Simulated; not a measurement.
## Sb (honeycomb multilayer): the gap up the ladder of methods

Aim: the gap of Sb (honeycomb multilayer) at several levels of theory on one structure, with the time that each takes.

Program: an electronic-structure code. Level of theory: density functionals, hybrids and G0W0, plane waves, PAW. Results are calculated unless marked as measured.

This is a report of a sequence of runs, with most program output left out.

**1. The structure**

The cell holds 4 atoms: 4 Sb. Its edges and angles: a = 4.078 Å, b = 4.078 Å, c = 37.800 Å, α = 90.0°, β = 90.0°, γ = 120.0°. Regions: layer 1 (Sb-hc), 2 atoms (2 Sb); layer 2 (Sb-hc), 2 atoms (2 Sb). Vacuum lies along c.

The structure was relaxed with PBE-D3(BJ). The runs that relaxed it are not among those shown. Spin-orbit coupling is left out unless a step names it. The Coulomb interaction is cut off across the vacuum.

**2. PBE on the 6×6×1 mesh**

Levels along a band path, at the cheap level, show where the edges lie and whether the meshes to come will hold them.

This step: DFT, PBE, plane waves, PAW; PAW set soft_1.

Input file input.yaml:

```yaml
crystal:
  lattice:
    - [4.078463948, 0.0, 0.0]
    - [-2.039231974, 3.5320533874, 0.0]
    - [0.0, 0.0, 37.8]
  atoms:
    - { symbol: Sb, position: [0.3333333333, 0.6666666667, 0.4468740392] }
    - { symbol: Sb, position: [0.6666666667, 0.3333333333, 0.4033444523] }
    - { symbol: Sb, position: [0.6666666667, 0.3333333333, 0.5966555477] }
    - { symbol: Sb, position: [0.3333333333, 0.6666666667, 0.5531259608] }
  periodic: [true, true, false]
kpoints:
  mp_grid: { grid: [6, 6, 1] }
  band_path:
    path:
      - [0, 0, 0]
      - [0.5, 0, 0]
      - [0.3333333333333, 0.3333333333333, 0]
      - [0, 0, 0]
    npoints: 10
hamiltonian:
  xc: pbe
  pseudopotentials: { kind: paw, paw: { folder: soft_1 } }
scf:
  occupations: { method: fermi_dirac, width: 0.02 }
  n_extra_bands: 5
output:
  eigenvalues: true
  write_density: true
  write_potential: true
  elf: true
  volumetric_format: npy
```

The run is started by

```console
dft run input.yaml --threads 4 --pin off --max-ram 17510MiB --backend cpu --events-out ev --progress --plain --runs-dir out
```

Elapsed: 9.4 s, on 4 threads of Arm Neoverse V1, shared host; peak memory 0.9 GiB; 36 s of CPU time.

Numbers from this step:

- filled bands: 30
- gap: 0.9153 eV
- valence top at: Γ
- conduction bottom at: k = (0.000, 0.333, 0.000)
- least direct gap: 1.352 eV
- cell height: 37.8 Å
- thickness between outer atoms: 7.307 Å
- ionisation potential (top face): 4.716 eV
- electron affinity (top face): 3.801 eV

The gap is indirect, with the least direct gap 0.44 eV higher.

**3. PBE+SOC on the 6×6×1 mesh**

The many-body steps leave out spin-orbit coupling, so its effect is taken from a two-component run, with twice the bands.

This step: DFT, PBE with spin-orbit coupling, plane waves, PAW; PAW set soft_1.

input.yaml, the sections that differ from step 2:

```yaml
kpoints:
  mp_grid: { grid: [6, 6, 1] }
  band_path:
    path:
      - [0.0, 0.0, 0.0]
      - [0.5, 0.0, 0.0]
      - [0.3333333333, 0.3333333333, 0.0]
      - [0.0, 0.3333333333, 0.0]
      - [0.25, 0.0, 0.0]
    npoints: 1
hamiltonian:
  xc: pbe
  pseudopotentials: { kind: paw_fr, paw: { folder: soft_1 } }
scf:
  occupations: { method: fermi_dirac, width: 0.02 }
  n_extra_bands: 10
magnetization:
  noncollinear: true
  spin_orbit: true
# crystal, output: as in step 2
```

Wall time 37 s (4 threads); peak memory 2.6 GiB; 2.4 min of CPU time.

This step gave:

```yaml
gap: 0.6440 eV
valence_top_at: Γ
conduction_bottom_at: k = (0.000, 0.333, 0.000)
least_direct_gap: 1.180 eV
cell_height: 37.8 Å
thickness_between_outer_atoms: 7.307 Å
ionisation_potential_top_face: 4.441 eV
electron_affinity_top_face: 3.797 eV
```

The gap stands −0.27 eV against PBE.

**4. HSE06 on the 3×3×1 mesh**

The screened hybrid is the usual rung above semilocal functionals: a quarter of exact exchange, cut off beyond a few ångström.

This step: DFT, HSE06, plane waves, PAW; PAW set soft_1.

input.yaml: that of step 3 with these lines changed.

```diff
@@ -12,3 +12,3 @@
 kpoints:
-  mp_grid: { grid: [6, 6, 1] }
+  mp_grid: { grid: [3, 3, 1] }
   band_path:
@@ -22,15 +22,8 @@
 hamiltonian:
-  xc: pbe
-  pseudopotentials: { kind: paw_fr, paw: { folder: soft_1 } }
+  xc: hse06
+  pseudopotentials: { kind: paw, paw: { folder: soft_1 } }
 scf:
-  occupations: { method: fermi_dirac, width: 0.02 }
-  n_extra_bands: 10
-magnetization:
-  noncollinear: true
-  spin_orbit: true
+  occupations: { method: fixed }
+  n_extra_bands: 5
 output:
   eigenvalues: true
-  write_density: true
-  write_potential: true
-  elf: true
-  volumetric_format: npy
```

Elapsed: 88 s, on 4 threads; peak memory 3.7 GiB; 5.5 min of CPU time.

This step gave:

| Item | Value |
| --- | --- |
| gap | 1.468 eV |
| valence top at | Γ |
| conduction bottom at | k = (0.000, 0.333, 0.000) |
| least direct gap | 1.865 eV |
| ionisation potential (top face) | 4.978 eV |
| electron affinity (top face) | 3.510 eV |

The gap stands +0.55 eV against PBE.

**5. G0W0@PBE, 3×3×1 mesh, 647 empty bands, screening to 65 eV, PAW set soft_1 files**

G0W0 replaces the xc potential by the self-energy, built once from these orbitals. Only a window of levels is corrected, while the sums run over the empty bands that the input names. This step takes PAW set soft_1 files.

This step: G0W0 on PBE, plane waves, PAW; PAW set soft_1.

input.yaml: that of step 4 with these lines changed.

```diff
@@ -13,12 +13,4 @@
   mp_grid: { grid: [3, 3, 1] }
-  band_path:
-    path:
-      - [0.0, 0.0, 0.0]
-      - [0.5, 0.0, 0.0]
-      - [0.3333333333, 0.3333333333, 0.0]
-      - [0.0, 0.3333333333, 0.0]
-      - [0.25, 0.0, 0.0]
-    npoints: 1
 hamiltonian:
-  xc: hse06
+  xc: pbe
   pseudopotentials: { kind: paw, paw: { folder: soft_1 } }
@@ -26,4 +18,8 @@
   occupations: { method: fixed }
-  n_extra_bands: 5
-output:
-  eigenvalues: true
+  convergence: { dr2_threshold: 1.0e-10 }
+gw:
+  n_empty_bands: 647
+  ecut_chi: 65.0
+  qp_bands: [v2, c2]
+  qp_kpoints: band_edges
+  screening: { model: contour_deformation }
```

Run time: 3.9 min. Hardware: 4 threads; peak memory 6.6 GiB.

This step gave:

```
bands summed                                 : 677
plane waves in the screening matrix          : 667
G0W0 gap on the mesh                         : 1.104 eV
k of the valence top                         : 0, 0, 0
k of the conduction bottom                   : 0, 0.3333, 0
starting gap on the mesh                     : 0.8917 eV
least direct G0W0 gap on the computed points : 1.732 eV
```

The gap on the mesh goes from 0.89 eV to 1.10 eV, a correction of +0.21 eV. Between the two edge states, bare exchange in place of the xc potential would open the gap by 4.78 eV, and correlation takes back 4.57 eV. The start differs from the 0.92 eV found before because the density comes from another mesh.

**6. The ladder**

Times are wall times on 4 threads of Arm Neoverse V1, shared host, good to a factor of about two. G0W0 rows are gaps on the mesh, lowered by the amount that the mesh misses the start's edges, a rough step that assumes the same correction there, and left as they are where G0W0 moved an edge. Each GW time includes its own self-consistent start, and the row with a band path holds that path's cost.

```
   level   mesh  empty bands, cutoff  gap (eV)  least direct gap (eV)     time
     PBE  6×6×1                    -      0.92                   1.35    9.4 s
 PBE+SOC  6×6×1                    -      0.64                   1.18     37 s
   HSE06  3×3×1                    -      1.47                   1.87     88 s
G0W0@PBE  3×3×1           647, 65 eV      1.10                      -  3.9 min
```

**7. Results**

- PBE: 0.92 eV
- PBE+SOC: 0.64 eV
- HSE06: 1.47 eV
- G0W0@PBE: 1.10 eV (677 bands)
- how G0W0 is read: gap on the mesh, lowered by the amount that the mesh misses the start's edges, a rough step that assumes the same correction there
- known limits: not at the basis limit; coarse mesh for a sheet; no spin-orbit coupling

What this shows: The lowest rung within 0.25 eV of G0W0@PBE is PBE (0.92 eV). Of the functionals, PBE lies nearest G0W0@PBE (−0.19 eV), at 0.041 times its time. Spin-orbit coupling changes the PBE gap by −0.27 eV; only rows marked SOC hold it. Bands and cutoff are finite, so the gap is not at the basis limit. The miss can reach some tenths of an eV and take either sign; the mesh is an error of its own. The mesh in the plane is coarse for a sheet; gap and any exciton binding can still move on denser ones.

[Paths, hosts, dates, memory and timing lines, banners, echoed tables and standing remarks are left out of the program output.]

[Logs are printed without paths, hosts, clocks, repeated set-up lines and the standing remarks that a program may print on its own settings, such as how far it seeks lower states.]

[Runs of the session that timed out or met a known fault of the program may be left out.]

[Cells called generated may have been cut or substituted from an entry of the Crystallography Open Database or the Materials Project.]

[Hosts, paths, dates, database ids (printed as entryN), source tags and the programs' standing remarks are cut or masked in the printed files.]
